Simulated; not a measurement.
# SrO(001) slab, 2 layers: heat capacity C_V against temperature, fitted and tested on a withheld row

System: SrO(001) slab, 2 layers, 2 O and 2 Sr in the cell. Cell as run: a = 3.535, b = 3.535, c = 28.960 Å, angles 90.0, 90.0, 90.0°, 4 atoms. From the study “Lattice dynamics of SrO(001) slab, 2 layers”.

Method: DFT PBEsol, scalar-relativistic, plane waves, PAW. Settings shared by all rows: cutoff 420 eV, 8×8×1 k-mesh, 4×4×1 q-mesh, fixed occupations. Values taken over the cell's volume include its vacuum. The program's warnings: phonon interpolation lacks quadrupole term and symmetry narrowed by fft grid. Without the field, the optical modes at Γ span 108 to 413 cm⁻¹. In a sheet or slab the interpolated bending branch near Γ is rough, since the rotational sum rule isn't imposed. The starting cell was built on a prototype and not taken from a measurement. These are harmonic frequencies at zero temperature: anharmonic shifts, linewidths and thermal expansion are left out.

Harmonic thermodynamic functions per atom, from the density of states. Interpolated from a 4×4×1 q mesh.

Results; the value marked ? is withheld:

```tsv
temperature (K)	heat capacity C_V (J/mol-atom/K)
0	0.00
100	12.16
200	19.65
300	22.26
400	?
500	23.89
600	24.20
700	24.39
800	24.51
900	24.60
1000	24.66
```

**Question.** Choose a law, fit it, and give the withheld heat capacity C_V (temperature = 400 K).

**Law.** At high temperature the harmonic heat capacity approaches 3R as C_V = 3R (1 − Θ²/20T² + b/T⁴), a parabola in 1/T², with Θ the second-moment Debye temperature. Only rows above 0.85 × 3R are used. In symbols, C_V = c0 + c1 w + c2 w², w = 10⁴/T², with heat capacity C_V in J/mol-atom/K.

**Fit.** Least squares on 7 rows gives c0 = 24.9278, c1 = -26.9903 and c2 = 26.8143.

```tsv
temperature (K)	w	computed	fit	computed − fit
300	0.11111	22.26	22.260	0.000
500	0.04	23.89	23.891	-0.001
600	0.027778	24.20	24.199	0.001
700	0.020408	24.39	24.388	0.002
800	0.015625	24.51	24.513	-0.003
900	0.012346	24.60	24.599	0.001
1000	0.01	24.66	24.661	-0.001
```

The intercept, 24.93, stands against 3R = 24.94 J/(mol K). From the linear term, Θ = √(−20 × 10⁴ c1 / c0) = 465 K.

**Prediction.** At temperature = 400 K, w = 0.0625, so the law predicts 23.346 J/mol-atom/K. The computed value is 23.35 J/mol-atom/K, within one unit of its last digit of the prediction. The row lies between fitted rows, so this is an interpolation. The miss is of the size of the rounding of the printed values.

Run time: 3.1 min on 8 threads of Arm Neoverse V1, shared host (DFPT phonons, PBEsol, SrO, 4 atoms, k-mesh 8×8×1, cutoff 420 eV, q-mesh 4×4×1).

[Logs are printed without paths, hosts, clocks, repeated set-up lines and the standing remarks that a program may print on its own settings, such as how far it seeks lower states.]

[Hosts, paths, dates, database ids (printed as entryN), source tags and the programs' standing remarks are cut or masked in the printed files.]
